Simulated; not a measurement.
## What other settings do to the phonons of ScAs (model cell, started as wurtzite)

Which inputs matter for the phonons of ScAs (model cell, started as wurtzite), and which break the run?

Method: DFT PBEsol, scalar-relativistic, plane waves, norm-conserving pseudopotentials.

Most raw output is cut from this account.

The structure was built from a prototype and need not be the compound's stable phase.

## Step 1: The structure

It takes space group P6_3/mmc (No. 194, hexagonal). Conventional cell: a = 4.601 Å, b = 4.601 Å, c = 5.326 Å, α = 90.00°, β = 90.00°, γ = 120.00°. Nearest to Sc lie 5 As at 2.66 Å. As has 5 Sc at 2.66 Å nearest. Farther neighbours are not listed.

## Step 2: Modes at Γ

The cell comes from relaxations at this level that are not shown. The zone centre comes first: it holds the modes that light can see, as far as symmetry allows. No field response is asked, since the mesh shows no gap.

File input.yaml:

```yaml
crystal:
  lattice:
    - [4.6005392791, 0.0, 0.0]
    - [-2.3002696396, 3.9841838868, 0.0]
    - [0.0, 0.0, 5.3260967529]
  atoms:
    - { symbol: Sc, position: [0.3333333333, 0.6666666667, -0.0625] }
    - { symbol: Sc, position: [0.6666666667, 0.3333333333, 0.4375] }
    - { symbol: As, position: [0.3333333333, 0.6666666667, 0.4375] }
    - { symbol: As, position: [0.6666666667, 0.3333333333, 0.9375] }
kpoints:
  mp_grid: { grid: [12, 12, 8] }
hamiltonian:
  xc: pbesol
  pseudopotentials: { kind: nc }
scf:
  occupations: { method: methfessel_paxton, width: 0.2 }
output:
  eigenvalues: true
phonons:
  method: dfpt
```

On the command line:

```bash
$ dft run input.yaml --threads 4 --pin off --max-ram 10240MiB --backend cpu --events-out ev --progress --plain --runs-dir out
```

The job ended after 6.4 min (4 threads of Arm Neoverse V1, shared host; peak memory 5.8 GiB; 25 min of CPU time).

Numbers from this step:

```yaml
volume_per_atom: 24.41 Å³
gap_on_the_k_mesh: 0 eV
sum_rule_residual_before_enforcement: 1.68e-4 eV/Å²
point_group: 6/mmm
highest_optical_mode_at_the_zone_centre_no_lo_to_term: 266.9 cm⁻¹
lowest_optical_zone_centre_mode: 114.4 cm⁻¹
```

Patterns of degenerate modes are one choice out of their space. Modes at Γ, with each element's share of the kinetic energy:

| mode | frequency (cm⁻¹) | symmetry | Sc % | As % |
| --- | --- | --- | --- | --- |
| 1 | 0.0 | acoustic | 38 | 62 |
| 2 | 0.0 | acoustic | 37 | 63 |
| 3 | 0.0 | acoustic | 38 | 62 |
| 4 | 114.4 | E2g | 31 | 69 |
| 5 | 114.4 | E2g | 31 | 69 |
| 6 | 131.1 | B1g | 37 | 63 |
| 7 | 230.1 | A2u | 62 | 38 |
| 8 | 240.4 | E2g | 69 | 31 |
| 9 | 240.4 | E2g | 69 | 31 |
| 10 | 249.6 | E1u | 63 | 37 |
| 11 | 249.6 | E1u | 63 | 37 |
| 12 | 266.9 | B1g | 63 | 37 |

Displacements in mode 4 (114.4 cm⁻¹), the largest set to 1:
```
Sc1  0.00 -0.87  0.00
Sc2  0.00  0.87  0.00
As3  0.00  1.00  0.00
As4  0.00 -1.00  0.00
```

Displacements in mode 6 (131.1 cm⁻¹), the largest set to 1:
```
Sc1  0.00  0.00  1.00
Sc2  0.00  0.00 -1.00
As3  0.00  0.00  1.00
As4  0.00  0.00 -1.00
```

Before it was imposed, the acoustic sum rule was missed by 1.7e-4 eV/Å². Small misses are needed for a sound result but don't prove that mesh and cutoff are converged. The lowest optical mode is real, 114 cm⁻¹.

## Step 3: Response at finite wavevector

The mesh has a single point along some directions, so zone-edge points there are not solved. Linear response on a 2×2×1 q mesh gives force constants as far as a supercell of that size would.

input.yaml, as its differences from that of step 2:

```diff
@@ -21 +21,9 @@
   method: dfpt
+  qmesh: [2, 2, 1]
+  temperatures: { t_max: 1000, t_step: 50 }
+  qpath:
+    path:
+      - [[0.0, 0.0, 0.0], [0.5, 0.0, 0.0], [0.33333333, 0.33333333, 0.0], [0.0, 0.0, 0.0], [0.0, 0.0, 0.5], [0.5, 0.0, 0.5], [0.33333333, 0.33333333, 0.5], [0.0, 0.0, 0.5]]
+      - [[0.5, 0.0, 0.5], [0.5, 0.0, 0.0]]
+      - [[0.33333333, 0.33333333, 0.5], [0.33333333, 0.33333333, 0.0]]
+    npoints: 10
```

The job ended after 12 min (4 threads; peak memory 5.3 GiB).

Numbers from this step:

```yaml
sum_rule_residual_before_enforcement: 1.84e-4 eV/Å²
lowest_mode_on_the_q_mesh_acoustic_modes_at_gamma_apart: 22.05 cm⁻¹
highest_frequency_at_a_solved_wavevector_no_lo_to_term_at_gamma: 266.9 cm⁻¹
```

Frequencies (cm⁻¹) solved at each irreducible wavevector; negative means imaginary. Frequencies by wavevector, by row:

| q in reciprocal lattice units | star | mode 1 | mode 2 | mode 3 | mode 4 | mode 10 | mode 11 | mode 12 |
| --- | --- | --- | --- | --- | --- | --- | --- | --- |
| 0 0 0 | 1 | 0 | 0 | 0 | 114.4 | 249.6 | 249.6 | 266.9 |
| 0 -0.5 0 | 3 | 22.1 | 82.3 | 111.6 | 117.7 | 252.5 | 263.2 | 264.7 |

Symmetry leaves 2 wavevectors to solve. The lowest mode among them, the acoustic zeros apart, lies at q = (0, -0.5, 0) and is real, 22.1 cm⁻¹.

## Step 4: Test: a larger cell

The change under test: a larger cell. A larger cell should soften most modes. Against the base run the input also has a cap on SCF iterations.

input.yaml, as its differences from that of step 3:

```diff
@@ -2,5 +2,5 @@
   lattice:
-    - [4.6005392791, 0.0, 0.0]
-    - [-2.3002696396, 3.9841838868, 0.0]
-    - [0.0, 0.0, 5.3260967529]
+    - [4.8765716358, 0.0, 0.0]
+    - [-2.4382858179, 4.22323492, 0.0]
+    - [0.0, 0.0, 5.6456625581]
   atoms:
@@ -17,2 +17,3 @@
   occupations: { method: methfessel_paxton, width: 0.2 }
+  max_iter: 60
 output:
```

The job ended after 13 min (4 threads; peak memory 6.1 GiB).

The run was cut off at the time limit after its SCF cycle had converged; no result of it is taken.

The program's message: “Warning: phonons: the dyna”

The fault put into the input: a cell 6 % too long on each side.

## Step 5: Test: first element's mass doubled

The change under test: first element's mass doubled. Force constants stay, and frequencies scale with the masses.

input.yaml, as its differences from that of step 4:

```diff
@@ -2,5 +2,5 @@
   lattice:
-    - [4.8765716358, 0.0, 0.0]
-    - [-2.4382858179, 4.22323492, 0.0]
-    - [0.0, 0.0, 5.6456625581]
+    - [4.6005392791, 0.0, 0.0]
+    - [-2.3002696396, 3.9841838868, 0.0]
+    - [0.0, 0.0, 5.3260967529]
   atoms:
@@ -17,3 +17,2 @@
   occupations: { method: methfessel_paxton, width: 0.2 }
-  max_iter: 60
 output:
@@ -30 +29,2 @@
     npoints: 10
+  masses: [{ species: Sc, mass: 89.912 }]
```

It took 13 min on 4 threads; peak memory 5.3 GiB; 51 min of CPU time.

Numbers from this step:

| Quantity | Value |
| --- | --- |
| sum-rule residual before enforcement | 1.96e-4 eV/Å² |
| highest optical mode at the zone centre (no LO-TO term) | 225.6 cm⁻¹ |
| lowest optical zone-centre mode | 98.01 cm⁻¹ |
| lowest mode on the q mesh (acoustic modes at Γ apart) | 19.14 cm⁻¹ |
| highest frequency at a solved wavevector (no LO-TO term at Γ) | 225.6 cm⁻¹ |

Frequencies (cm⁻¹) solved at each irreducible wavevector; negative means imaginary. Frequencies by wavevector, by row:

| q in reciprocal lattice units | star | mode 1 | mode 2 | mode 3 | mode 4 | mode 10 | mode 11 | mode 12 |
| --- | --- | --- | --- | --- | --- | --- | --- | --- |
| 0 0 0 | 1 | 0 | 0 | 0 | 98 | 206.9 | 206.9 | 225.6 |
| 0 -0.5 0 | 3 | 19.1 | 69.7 | 94.1 | 101.3 | 200.2 | 220.9 | 221 |

With first element's mass doubled the modes on the same q mesh, paired by rank, move by up to 52.3 cm⁻¹.

## Step 6: Test: SCF threshold 1e-07 eV

The change under test: SCF threshold 1e-07 eV. Left out, the threshold of a response run is 1e-10 eV or tighter, since second derivatives need a tighter ground state than energies do; the typed value is looser.

input.yaml, as its differences from that of step 5:

```diff
@@ -17,2 +17,3 @@
   occupations: { method: methfessel_paxton, width: 0.2 }
+  convergence: { dr2_threshold: 1.0e-07 }
 output:
@@ -29,2 +30 @@
     npoints: 10
-  masses: [{ species: Sc, mass: 89.912 }]
```

Run time: 13 min. Hardware: 4 threads; peak memory 5.9 GiB.

The run was cut off at the time limit after its SCF cycle had converged; no result of it is taken.

The program's message: “Warning: phonons: the dyna”

## Step 7: Outcome

| Quantity | Value |
| --- | --- |
| highest optical mode at the zone centre (no LO-TO term), base | 267 cm⁻¹ |
| lowest optical zone-centre mode, base | 114 cm⁻¹ |
| highest optical mode at the zone centre (no LO-TO term), first element's mass doubled | 226 cm⁻¹ |
| lowest optical zone-centre mode, first element's mass doubled | 98.0 cm⁻¹ |

**Reading.** With a larger cell the run was stopped at its time limit after 806 s, which says nothing on the setting. With first element's mass doubled the modes on the same q mesh, paired by rank, move by up to 52.3 cm⁻¹. With SCF threshold 1e-07 eV the run was stopped at its time limit after 806 s, which says nothing on the setting. The q mesh is too sparse to interpolate, so only the solved wavevectors are given. The relaxed cell left the space group of the starting entry, even within 0.1 Å, so it may not be the phase that the entry, or a measurement on it, describes. With no gap, or one that is small against the smearing, the frequencies hang on the k mesh and the smearing, most of all near Kohn anomalies. The starting cell was built on a prototype and not taken from a measurement, so the phase need not exist. These are harmonic frequencies at zero temperature: anharmonic shifts, linewidths and thermal expansion are left out.

[Logs are printed without paths, hosts, clocks, repeated set-up lines and the standing remarks that a program may print on its own settings, such as how far it seeks lower states.]

[Hosts, paths, dates, database ids (printed as entryN), source tags and the programs' standing remarks are cut or masked in the printed files.]
